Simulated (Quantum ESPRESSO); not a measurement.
# BaLiF3 (Pm-3m): zone-centre phonons, part 2 of 4

Aim: the zone-centre modes of BaLiF3 (Pm-3m).

Quantum ESPRESSO 7.5; DFT LDA, scalar-relativistic, plane waves, GBRV ultrasoft pseudopotentials.

So far. Step 2 (A probe with smearing): A gap of 6.5 eV opens on this mesh, so the crystal is taken as an insulator; the start stands at -5.3 GPa. Step 4 (Self-consistent run for the response): The cell stands at -0.018 GPa, close enough for phonons.

## 5. Zone-centre response

At q = 0 one unit cell holds all displacements; symmetry groups them into irreducible representations that are solved one by one. The response to a field gives ε∞ and the Born charges, which polar modes need.

Input file ph.in:

```
phonons
&inputph
   prefix = 'x'
   outdir = './tmp'
   fildyn = 'g.dyn'
   tr2_ph = 1.0d-18
   epsil = .true.
/
0.000000000000 0.000000000000 0.000000000000
```

Launch:

```sh
$ OMP_NUM_THREADS=1 mpirun -n 4 ph.x -nk 4 -in ph.in > ph.out
```

Log:

```text
[banners, grids, parts of the stress and lines that vanish by symmetry left out]
[banner, memory and clock lines left out]
Program PHONON v.7.5

     ./tmp/x.save/

     IMPORTANT: XC functional enforced from input :
     Exchange-correlation= PZ
                           (   1   1   0   0   0   0   0)
     Any further DFT definition will be discarded
     Please, verify this is what you really want

     G-vector sticks info

     negative rho (up, down):  9.067E-02 0.000E+00
     Reading collected, re-writing distributed wavefunctions in ./tmp/

     Number and degeneracy of irreps per q-point
       N         xq(1)         xq(2)         xq(3)   N irreps
       1   0.000000000   0.000000000   0.000000000       5
        3   3   3   3   3

     Calculation of q =    0.0000000   0.0000000   0.0000000

     phonons

     bravais-lattice index     =            1
     lattice parameter (alat)  =       7.3726  a.u.
     unit-cell volume          =     400.7426 (a.u.)^3
     number of atoms/cell      =            5
     number of atomic types    =            3
     kinetic-energy cut-off    =      55.0000  Ry
     charge density cut-off    =     440.0000  Ry
     convergence threshold     =      1.0E-18
     beta                      =       0.7000
     number of iterations used =            4
     Exchange-correlation= PZ
                           (   1   1   0   0   0   0   0)

     celldm(1)=    7.37262  celldm(2)=    0.00000  celldm(3)=    0.00000
     celldm(4)=    0.00000  celldm(5)=    0.00000  celldm(6)=    0.00000

     crystal axes: (cart. coord. in units of alat)
               a(1) = (  1.0000  0.0000  0.0000 )
               a(2) = (  0.0000  1.0000  0.0000 )
               a(3) = (  0.0000  0.0000  1.0000 )

     reciprocal axes: (cart. coord. in units 2 pi/alat)
               b(1) = (  1.0000  0.0000  0.0000 )
               b(2) = (  0.0000  1.0000  0.0000 )
               b(3) = (  0.0000  0.0000  1.0000 )

     Atoms inside the unit cell:

     Cartesian axes

     site n.  atom      mass           positions (alat units)
        1  Ba    137.3270   tau(    1) = (    0.00000    0.00000    0.00000  )
        2  Li      6.9400   tau(    2) = (    0.50000    0.50000    0.50000  )
        3  F      18.9984   tau(    3) = (    0.00000    0.50000    0.50000  )
        4  F      18.9984   tau(    4) = (    0.50000    0.50000    0.00000  )
        5  F      18.9984   tau(    5) = (    0.50000    0.00000    0.50000  )

     Computing dynamical matrix for
                    q = (   0.0000000   0.0000000   0.0000000 )

     49 Sym.Ops. (with q -> -q+G )

     G cutoff =  605.8103  (  62525 G-vectors)     FFT grid: ( 50, 50, 50)
     G cutoff =  302.9051  (  22119 G-vectors)  smooth grid: ( 36, 36, 36)
     number of k points=    35
                       cart. coord. in units 2pi/alat
        k(    1) = (   0.0000000   0.0000000   0.0000000), wk =   0.0039062
        k(    2) = (   0.0000000   0.0000000   0.1250000), wk =   0.0234375
        k(    3) = (   0.0000000   0.0000000   0.2500000), wk =   0.0234375
        [... further k-points left out ...]

     PseudoPot. # 1 for Ba read from file:
     ./pseudo/Ba.upf
     Pseudo is Ultrasoft + core correction, Zval = 10.0

     PseudoPot. # 2 for Li read from file:
     ./pseudo/Li.upf
     Pseudo is Ultrasoft, Zval =  3.0

     PseudoPot. # 3 for F  read from file:
     ./pseudo/F.upf
     Pseudo is Ultrasoft, Zval =  7.0

     Mode symmetry, O_h (m-3m)  point group:

     Electric field:
     Dielectric constant
     Born effective charges as d Force / d E

     Atomic displacements:
     There are    5 irreducible representations

     Representation     1      3 modes -  To be done

     Representation     2      3 modes -  To be done

     Representation     3      3 modes -  To be done

     Representation     4      3 modes -  To be done

     Representation     5      3 modes -  To be done

     Alpha used in Ewald sum =   2.8000

     negative rho (up, down):  9.067E-02 0.000E+00

     Electric Fields Calculation

      iter #   1   av.it.:   6.3
      thresh= 1.000E-02 alpha_mix =  0.700 |ddv_scf|^2 =  2.507E-08

      [... iterations left out ...]
      iter #   8   av.it.:  12.5
      thresh= 1.058E-10 alpha_mix =  0.700 |ddv_scf|^2 =  4.220E-20

     End of electric fields calculation

          Dielectric constant in cartesian axis

          (       2.727309768       0.000000000       0.000000000 )
          (       0.000000000       2.727309768       0.000000000 )
          (       0.000000000       0.000000000       2.727309768 )

          Effective charges (d Force / dE) in cartesian axis without acoustic sum rule applied (asr)

           atom    1  Ba    Mean Z*:        2.78998
      Ex  (        2.78998        0.00000        0.00000 )
      Ey  (        0.00000        2.78998        0.00000 )
      Ez  (        0.00000        0.00000        2.78998 )
           atom    2  Li    Mean Z*:        1.04477
      Ex  (        1.04477        0.00000        0.00000 )
      Ey  (        0.00000        1.04477        0.00000 )
      Ez  (        0.00000        0.00000        1.04477 )
           atom    3  F     Mean Z*:       -1.27703
      Ex  (       -1.02148        0.00000        0.00000 )
      Ey  (        0.00000       -1.40481        0.00000 )
      Ez  (        0.00000        0.00000       -1.40481 )
           atom    4  F     Mean Z*:       -1.27703
      Ex  (       -1.40481        0.00000        0.00000 )
      Ey  (        0.00000       -1.40481        0.00000 )
      Ez  (        0.00000        0.00000       -1.02148 )
           atom    5  F     Mean Z*:       -1.27703
      Ex  (       -1.40481        0.00000        0.00000 )
      Ey  (        0.00000       -1.02148        0.00000 )
      Ez  (        0.00000        0.00000       -1.40481 )

          Effective charges Sum: Mean:        0.00366
              0.00366        0.00000        0.00000
              0.00000        0.00366        0.00000
              0.00000        0.00000        0.00366

          Effective charges (d Force / dE) in cartesian axis with asr applied:
           atom    1  Ba    Mean Z*:        2.78925
      E*x (        2.78925        0.00000        0.00000 )
      E*y (        0.00000        2.78925        0.00000 )
      E*z (        0.00000        0.00000        2.78925 )
           atom    2  Li    Mean Z*:        1.04404
      E*x (        1.04404        0.00000        0.00000 )
      E*y (        0.00000        1.04404        0.00000 )
      E*z (        0.00000        0.00000        1.04404 )
           atom    3  F     Mean Z*:       -1.27776
      E*x (       -1.02221        0.00000        0.00000 )
      E*y (        0.00000       -1.40554        0.00000 )
      E*z (        0.00000        0.00000       -1.40554 )
           atom    4  F     Mean Z*:       -1.27776
      E*x (       -1.40554        0.00000        0.00000 )
      E*y (        0.00000       -1.40554        0.00000 )
      E*z (        0.00000        0.00000       -1.02221 )
           atom    5  F     Mean Z*:       -1.27776
      E*x (       -1.40554        0.00000        0.00000 )
      E*y (        0.00000       -1.02221        0.00000 )
      E*z (        0.00000        0.00000       -1.40554 )

     Representation #   1 modes #   1   2   3

     Self-consistent Calculation

      iter #   1   av.it.:   6.9
      thresh= 1.000E-02 alpha_mix =  0.700 |ddv_scf|^2 =  5.222E-07

      [... iterations left out ...]
      iter #   8   av.it.:  12.7
      thresh= 1.458E-10 alpha_mix =  0.700 |ddv_scf|^2 =  2.692E-20

     End of self-consistent calculation

     Convergence has been achieved

     Representation #   2 modes #   4   5   6

     Self-consistent Calculation

      iter #   1   av.it.:   4.5
      thresh= 1.000E-02 alpha_mix =  0.700 |ddv_scf|^2 =  4.570E-08

      [... iterations left out ...]
      iter #   8   av.it.:  12.4
      thresh= 1.891E-10 alpha_mix =  0.700 |ddv_scf|^2 =  2.135E-20

     End of self-consistent calculation

     Convergence has been achieved

     Representation #   3 modes #   7   8   9

     Self-consistent Calculation

      iter #   1   av.it.:   6.0
      thresh= 1.000E-02 alpha_mix =  0.700 |ddv_scf|^2 =  1.621E-07

      [... iterations left out ...]
      iter #   7   av.it.:  12.4
      thresh= 5.934E-10 alpha_mix =  0.700 |ddv_scf|^2 =  2.962E-19

     End of self-consistent calculation

     Convergence has been achieved

     Representation #   4 modes #  10  11  12

     Self-consistent Calculation

      iter #   1   av.it.:   6.8
      thresh= 1.000E-02 alpha_mix =  0.700 |ddv_scf|^2 =  5.208E-07

      [... iterations left out ...]
      iter #   8   av.it.:  12.5
      thresh= 1.081E-10 alpha_mix =  0.700 |ddv_scf|^2 =  1.703E-20

     End of self-consistent calculation

     Convergence has been achieved

     Representation #   5 modes #  13  14  15

     Self-consistent Calculation

      iter #   1   av.it.:   6.8
      thresh= 1.000E-02 alpha_mix =  0.700 |ddv_scf|^2 =  2.667E-07

      [... iterations left out ...]
      iter #   6   av.it.:  13.1
      thresh= 3.932E-10 alpha_mix =  0.700 |ddv_scf|^2 =  2.322E-19

     End of self-consistent calculation

     Convergence has been achieved

     Number of q in the star =    1
     List of q in the star:
          1   0.000000000   0.000000000   0.000000000

          Dielectric constant in cartesian axis

          (       2.727309768       0.000000000       0.000000000 )
          (       0.000000000       2.727309768       0.000000000 )
          (       0.000000000       0.000000000       2.727309768 )

          Effective charges (d Force / dE) in cartesian axis without acoustic sum rule applied (asr)

           atom    1  Ba    Mean Z*:        2.78998
      Ex  (        2.78998        0.00000        0.00000 )
      Ey  (        0.00000        2.78998        0.00000 )
      Ez  (        0.00000        0.00000        2.78998 )
           atom    2  Li    Mean Z*:        1.04477
      Ex  (        1.04477        0.00000        0.00000 )
      Ey  (        0.00000        1.04477        0.00000 )
      Ez  (        0.00000        0.00000        1.04477 )
           atom    3  F     Mean Z*:       -1.27703
      Ex  (       -1.02148        0.00000        0.00000 )
      Ey  (        0.00000       -1.40481        0.00000 )
      Ez  (        0.00000        0.00000       -1.40481 )
           atom    4  F     Mean Z*:       -1.27703
      Ex  (       -1.40481        0.00000        0.00000 )
      Ey  (        0.00000       -1.40481        0.00000 )
      Ez  (        0.00000        0.00000       -1.02148 )
           atom    5  F     Mean Z*:       -1.27703
      Ex  (       -1.40481        0.00000        0.00000 )
      Ey  (        0.00000       -1.02148        0.00000 )
      Ez  (        0.00000        0.00000       -1.40481 )

          Effective charges Sum: Mean:        0.00366
              0.00366        0.00000        0.00000
              0.00000        0.00366        0.00000
              0.00000        0.00000        0.00366

          Effective charges (d Force / dE) in cartesian axis with asr applied:
           atom    1  Ba    Mean Z*:        2.78925
      E*x (        2.78925        0.00000        0.00000 )
      E*y (        0.00000        2.78925        0.00000 )
      E*z (        0.00000        0.00000        2.78925 )
           atom    2  Li    Mean Z*:        1.04404
      E*x (        1.04404        0.00000        0.00000 )
      E*y (        0.00000        1.04404        0.00000 )
      E*z (        0.00000        0.00000        1.04404 )
           atom    3  F     Mean Z*:       -1.27776
      E*x (       -1.02221        0.00000        0.00000 )
      E*y (        0.00000       -1.40554        0.00000 )
      E*z (        0.00000        0.00000       -1.40554 )
           atom    4  F     Mean Z*:       -1.27776
      E*x (       -1.40554        0.00000        0.00000 )
      E*y (        0.00000       -1.40554        0.00000 )
      E*z (        0.00000        0.00000       -1.02221 )
           atom    5  F     Mean Z*:       -1.27776
      E*x (       -1.40554        0.00000        0.00000 )
      E*y (        0.00000       -1.02221        0.00000 )
      E*z (        0.00000        0.00000       -1.40554 )

     Diagonalizing the dynamical matrix

     q = (    0.000000000   0.000000000   0.000000000 )

 **************************************************************************
     freq (    1) =      -0.286399 [THz] =      -9.553226 [cm-1]
     freq (    2) =      -0.286399 [THz] =      -9.553226 [cm-1]
     freq (    3) =      -0.286399 [THz] =      -9.553226 [cm-1]
     freq (    4) =       4.584262 [THz] =     152.914521 [cm-1]
     freq (    5) =       4.584262 [THz] =     152.914521 [cm-1]
     freq (    6) =       4.584262 [THz] =     152.914521 [cm-1]
     freq (    7) =       6.109202 [THz] =     203.781055 [cm-1]
     freq (    8) =       6.109202 [THz] =     203.781055 [cm-1]
     freq (    9) =       6.109202 [THz] =     203.781055 [cm-1]
     freq (   10) =       9.777187 [THz] =     326.131869 [cm-1]
     freq (   11) =       9.777187 [THz] =     326.131869 [cm-1]
     freq (   12) =       9.777187 [THz] =     326.131869 [cm-1]
     freq (   13) =      12.096493 [THz] =     403.495574 [cm-1]
     freq (   14) =      12.096493 [THz] =     403.495574 [cm-1]
     freq (   15) =      12.096493 [THz] =     403.495574 [cm-1]
 **************************************************************************

     Mode symmetry, O_h (m-3m)  point group:

     freq (   1-   3) =         -9.6  [cm-1]   --> T_1u G_15  G_4- I
     freq (   4-   6) =        152.9  [cm-1]   --> T_1u G_15  G_4- I
     freq (   7-   9) =        203.8  [cm-1]   --> T_2u G_25  G_5-
     freq (  10-  12) =        326.1  [cm-1]   --> T_1u G_15  G_4- I
     freq (  13-  15) =        403.5  [cm-1]   --> T_1u G_15  G_4- I
```

Elapsed: 6.5 min, on 4 MPI ranks of Arm Neoverse V2, shared host; 26 min of CPU time.

Read from the output:

| Quantity | Value |
| --- | --- |
| miss of the charge sum rule | 0.003650 e |
| largest acoustic frequency at the zone centre before the sum rule | -9.55 cm⁻¹ |
| highest optical zone-centre mode (no LO-TO term) | 403.5 cm⁻¹ |
| lowest optical zone-centre mode | 152.9 cm⁻¹ |
| mean high-frequency dielectric constant | 2.727 |
| largest Born charge in size (third of the trace) | 2.79 e |

Born charge (rows field, columns displacement), before the sum rule (e), principal values of the symmetric part by kind of site:

| atom | atoms with these values | low | middle | high | mean |
| --- | --- | --- | --- | --- | --- |
| Ba1 | 1 | 2.79 | 2.79 | 2.79 | 2.79 |
| Li2 | 1 | 1.04 | 1.04 | 1.04 | 1.04 |
| F3 | 3 | -1.40 | -1.40 | -1.02 | -1.28 |

In full for Li2:

```
1.04 0.00 0.00
0.00 1.04 0.00
0.00 0.00 1.04
```

High-frequency dielectric tensor:

```
2.73 0.00 0.00
0.00 2.73 0.00
0.00 0.00 2.73
```

The acoustic modes at Γ come out as far as 9.6 cm⁻¹ from zero, where they should vanish, a small numerical error; the Born charges miss their sum rule by 0.0036 e, which is good.

## 6. Zone-centre analysis

A rigid shift of the crystal must cost nothing, but grids and finite bases break this; the acoustic sum rule is imposed before the matrix is diagonalised again. With Born charges the intensities follow, and the static dielectric tensor.

Input file dynmat.in:

```
&input
   fildyn = 'g.dyn'
   asr = 'simple'
   fileig = 'dynmat.eig'
   lperm = .true.
/
```

Launch:

```sh
$ dynmat.x -in dynmat.in > dynmat.out
```

Log:

```text
[banner, memory and clock lines left out]
Program DYNMAT v.7.5

     Reading Dynamical Matrix from file g.dyn
     ...Force constants read
     ...epsilon and Z* read
     A direction for q was not specified:TO-LO splitting will be absent

     Polarizability (A^3 units)
     multiply by 0.634610 for Clausius-Mossotti correction
         8.162615    0.000000    0.000000
         0.000000    8.162615    0.000000
         0.000000    0.000000    8.162615

     IR activities are in (D/A)^2/amu units

# mode   [cm-1]    [THz]      IR
    1     -0.00   -0.0000    0.0000
    2     -0.00   -0.0000    0.0000
    3      0.00    0.0000    0.0000
    4    153.37    4.5980    5.2175
    5    153.37    4.5980    5.2175
    6    153.37    4.5980    5.2175
    7    204.20    6.1216    0.0000
    8    204.20    6.1216    0.0000
    9    204.20    6.1216    0.0000
   10    326.43    9.7862    0.8400
   11    326.43    9.7862    0.8400
   12    326.43    9.7862    0.8400
   13    404.32   12.1212    4.9402
   14    404.32   12.1212    4.9402
   15    404.32   12.1212    4.9402

Electronic dielectric permittivity tensor (relative, adimensional)
         2.727310    0.000000    0.000000
         0.000000    2.727310    0.000000
         0.000000    0.000000    2.727310

 ... with zone-center polar mode contributions
        12.061759   -0.000000   -0.000000
        -0.000000   12.061759   -0.000000
        -0.000000   -0.000000   12.061759

[end of the log left out, with the tail of the file of modes that dynmat.x writes under the same name]
```

Wall time 0.45 s (1 thread).

Read from the output:

```
highest optical zone-centre mode (no LO-TO term) : 404.3 cm⁻¹
lowest optical zone-centre mode                  : 153.4 cm⁻¹
mean static dielectric constant                  : 12.06
```

Unit eigenvectors of the mass-weighted matrix after the sum rule; no LO-TO term. Modes at Γ, with each element's share of the kinetic energy:

| mode | frequency (cm⁻¹) | symmetry | Ba % | Li % | F % |
| --- | --- | --- | --- | --- | --- |
| 1 | 0.0 | acoustic | 68 | 3 | 28 |
| 2 | 0.0 | acoustic | 68 | 3 | 28 |
| 3 | 0.0 | acoustic | 68 | 3 | 28 |
| 4 | 153.4 | T1u | 31 | 3 | 66 |
| 5 | 153.4 | T1u | 31 | 3 | 66 |
| 6 | 153.4 | T1u | 31 | 3 | 66 |
| 7 | 204.2 | T2u | 0 | 0 | 100 |
| 8 | 204.2 | T2u | 0 | 0 | 100 |
| 9 | 204.2 | T2u | 0 | 0 | 100 |
| 10 | 326.4 | T1u | 0 | 5 | 95 |
| 11 | 326.4 | T1u | 0 | 5 | 95 |
| 12 | 326.4 | T1u | 0 | 5 | 95 |
| 13 | 404.3 | T1u | 0 | 89 | 11 |
| 14 | 404.3 | T1u | 0 | 89 | 11 |
| 15 | 404.3 | T1u | 0 | 89 | 11 |

Displacements in mode 4 (153.4 cm⁻¹), the largest set to 1:
```
Ba1 -0.01 -0.12  0.43
Li2  0.01  0.17 -0.59
F3   0.01  0.27 -0.96
F4   0.01  0.27 -1.00
F5   0.01  0.28 -0.96
```

Displacements in mode 14 (404.3 cm⁻¹), the largest set to 1:
```
Ba1  0.00  0.00 -0.01
Li2  0.00  0.00  1.00
F3   0.00  0.00 -0.03
F4   0.00  0.00 -0.21
F5   0.00  0.00 -0.03
```

Degenerate modes summed, no LO-TO term. Lines of the infrared spectrum (strongest = 100):

| position (cm⁻¹) | lines merged | label | IR intensity, relative |
| --- | --- | --- | --- |
| 153 | 3 | T1u | 100 |
| 204 | 3 | T2u | 0.0 |
| 326 | 3 | T1u | 16 |
| 404 | 3 | T1u | 95 |

Static dielectric tensor (ions relaxed, fixed cell):

```
12.06  0.00  0.00
 0.00 12.06  0.00
 0.00  0.00 12.06
```

The rule also moves an optical mode by 0.8 cm⁻¹.

## 7. Modes along a direction of q (1 0 0)

A longitudinal polar mode sets up a macroscopic field that stiffens it; the term hangs on the direction from which q goes to zero.

Input file dynmat.in:

```
&input
   fildyn = 'g.dyn'
   asr = 'simple'
   fileig = 'dynmat.eig'
   q(1) = 1.0
   q(2) = 0.0
   q(3) = 0.0
/
```

Launch:

```sh
$ dynmat.x -in dynmat.in > dynmat.out
```

Log:

```text
[banner, memory and clock lines left out]
Program DYNMAT v.7.5

     Reading Dynamical Matrix from file g.dyn
     ...Force constants read
     ...epsilon and Z* read

     Polarizability (A^3 units)
     multiply by 0.634610 for Clausius-Mossotti correction
         8.162615    0.000000    0.000000
         0.000000    8.162615    0.000000
         0.000000    0.000000    8.162615

     IR activities are in (D/A)^2/amu units

# mode   [cm-1]    [THz]      IR
    1     -0.00   -0.0000    0.0000
    2     -0.00   -0.0000    0.0000
    3      0.00    0.0000    0.0000
    4    153.37    4.5980    5.2175
    5    153.37    4.5980    5.2175
    6    204.20    6.1216    0.0000
    7    204.20    6.1216    0.0000
    8    204.20    6.1216    0.0000
    9    245.51    7.3603    1.2221
   10    326.43    9.7862    0.8400
   11    326.43    9.7862    0.8400
   12    337.22   10.1095    0.3029
   13    404.32   12.1212    4.9402
   14    404.32   12.1212    4.9402
   15    514.19   15.4150    9.4727

[end of the log left out, with the tail of the file of modes that dynmat.x writes under the same name]
```

It took 0.45 s on 1 thread.

Read from the output:

```
highest mode moved by the LO-TO term : 514.2 cm⁻¹
```

Zone-centre frequencies as printed; negative means imaginary. Modes:

| mode | frequency (cm⁻¹) |
| --- | --- |
| 1 | 0 |
| 2 | 0 |
| 3 | 0 |
| 4 | 153.4 |
| 5 | 153.4 |
| 6 | 204.2 |
| 7 | 204.2 |
| 8 | 204.2 |
| 9 | 245.5 |
| 10 | 326.4 |
| 11 | 326.4 |
| 12 | 337.2 |
| 13 | 404.3 |
| 14 | 404.3 |
| 15 | 514.2 |

The field moves 3 modes; the highest of them now lies at 514 cm⁻¹, where the highest that moved away lay at 404.

[end of part 2 of 4]

[Host names and launcher messages were left out of these logs when they were recorded.]

[Logs are printed without paths, hosts, clocks, repeated set-up lines and the standing remarks that a program may print on its own settings, such as how far it seeks lower states.]

[Hosts, paths, dates, database ids (printed as entryN), source tags and the programs' standing remarks are cut or masked in the printed files.]
